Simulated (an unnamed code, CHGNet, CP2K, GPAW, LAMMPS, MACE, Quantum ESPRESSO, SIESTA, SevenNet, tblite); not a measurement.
## Finding the fault: Quantum ESPRESSO, liquid (K,Li)2CO3 at 900 K (96 atoms)

Program: Quantum ESPRESSO 7.5, a calculation on a cell of 16 C, 48 O, 12 K and 20 Li, 14.0 Å³ an atom.

pw.in reads:

```
&control
  calculation = 'scf'
  pseudo_dir = './pseudo'
  outdir = './tmp'
  disk_io = 'none'
  tprnfor = .true.
  tstress = .true.
/
&system
  ibrav = 0
  nat = 96
  ntyp = 4
  ecutwfc = 60
  ecutrho = 480
  nosym = .true.
  occupations = 'smearing'
  smearing = 'fd'
  degauss = 0.003675
/
&electrons
  conv_thr = 4.8e-07
  electron_maxstep = 2
  mixing_beta = 0.4
  mixing_mode = 'plain'
  diagonalization = 'david'
/
ATOMIC_SPECIES
C 12.011 C.upf
O 15.999 O.upf
K 39.098 K.upf
Li 6.940 Li.upf
CELL_PARAMETERS angstrom
11.03082 0.00000 0.00000
0.00000 11.03082 0.00000
0.00000 0.00000 11.03082
ATOMIC_POSITIONS crystal
C 0.57220 0.82304 0.16566
O 0.48795 0.89119 0.14305
O 0.67108 0.84504 0.10685
O 0.57249 0.79402 0.27775
C 0.74436 0.24816 0.67826
O 0.79646 0.16708 0.73866
O 0.81076 0.33586 0.62684
O 0.62963 0.26153 0.66599
C 0.12882 0.07611 0.59622
O 0.12835 0.12967 0.69299
[... 82 atom lines left out ...]
Li 0.85005 0.41528 0.80929
Li 0.31838 0.42058 0.33611
Li 0.68410 0.94627 0.72504
Li 0.20458 0.95464 0.78038
K_POINTS gamma
```

On the command line:

```sh
OMP_NUM_THREADS=1 mpirun -np 4 pw.x -in pw.in > output.txt
```

The log of the run:

```text
Program PWSCF
     gamma-point specific algorithms are used
     one sub-group per band group will be used
     scalapack distributed-memory algorithm (size of sub-group:  2*  2 procs)
     Parallelization info
     sticks:   dense  smooth     PW     G-vecs:    dense   smooth      PW
     Min        4146    2072    518               402106   142064   17774
     Max        4148    2074    520               402112   142074   17780
     Sum       16589    8293   2077              1608437   568283   71111
     bravais-lattice index     =            0
     lattice parameter (alat)  =      20.8452  a.u.
     unit-cell volume          =    9057.7430 (a.u.)^3
     number of atoms/cell      =           96
     number of atomic types    =            4
     number of electrons       =       520.00
     number of Kohn-Sham states=          312
     kinetic-energy cutoff     =      60.0000  Ry
     charge density cutoff     =     480.0000  Ry
     scf convergence threshold =      4.8E-07
     mixing beta               =       0.4000
     number of iterations used =            8  plain     mixing
     Exchange-correlation=  SLA  PW   PBX  PBC
                           (   1   4   3   4   0   0   0)
     crystal axes: (cart. coord. in units of alat)
               a(1) = (   1.000000   0.000000   0.000000 )
               a(2) = (   0.000000   1.000000   0.000000 )
               a(3) = (   0.000000   0.000000   1.000000 )
     reciprocal axes: (cart. coord. in units 2 pi/alat)
               b(1) = (  1.000000  0.000000  0.000000 )
               b(2) = (  0.000000  1.000000  0.000000 )
               b(3) = (  0.000000  0.000000  1.000000 )
     PseudoPot. # 1 for C :
     Pseudo is Projector augmented-wave + core cor, Zval =  4.0
     PseudoPot. # 2 for O :
     Pseudo is Projector augmented-wave + core cor, Zval =  6.0
     PseudoPot. # 3 for K :
     Pseudo is Projector augmented-wave + core cor, Zval =  9.0
     PseudoPot. # 4 for Li:
     Pseudo is Ultrasoft, Zval =  3.0
     atomic species   valence    mass     pseudopotential
     C                 4.00    12.01100     C ( 1.00)
     O                 6.00    15.99900     O ( 1.00)
     K                 9.00    39.09800     K ( 1.00)
     Li                3.00     6.94000     Li( 1.00)
     No symmetry found
   Cartesian axes
     number of k points=     1  Fermi-Dirac smearing, width (Ry)=  0.0037
                       cart. coord. in units 2pi/alat
        k(    1) = (   0.0000000   0.0000000   0.0000000), wk =   2.0000000
     Dense  grid:   804219 G-vectors     FFT dimensions: ( 150, 150, 150)
     Smooth grid:   284142 G-vectors     FFT dimensions: ( 108, 108, 108)
     Check: negative core charge=   -0.000001
     Initial potential from superposition of free atoms
     starting charge     510.7584, renormalised to     520.0000
     Starting wfcs are  452 randomized atomic wfcs
     Self-consistent Calculation
     iteration #  1     ecut=    60.00 Ry     beta= 0.40
     total energy              =   -3942.35952042 Ry
     estimated scf accuracy    <      12.25475540 Ry
     iteration #  2     ecut=    60.00 Ry     beta= 0.40
     total energy              =   -3945.14767131 Ry
     estimated scf accuracy    <       0.92776904 Ry
     End of self-consistent calculation
     convergence NOT achieved after   2 iterations: stopping
     Message from routine punch:
     Nothing written, as per user request (disk_io='none')
```

Wall time 37 s (4 MPI ranks of Arm Neoverse V1, shared host); peak memory 3.7 GiB.

Banners, paths, timers and routine set-up lines are dropped from the logs unmarked, and long logs keep their key lines alone; longer cuts are marked.

Why should this run not be trusted?

Too few SCF iterations: iteration limit 2.

The run ended unconverged.

[Also dropped from logs without a mark: logging warnings of Python, and SIESTA's first energy breakdown and zero terms.]

[Logs are printed without paths, hosts, clocks, repeated set-up lines and the standing remarks that a program may print on its own settings, such as how far it seeks lower states.]

[Hosts, paths, dates, database ids (printed as entryN), source tags and the programs' standing remarks are cut or masked in the printed files.]
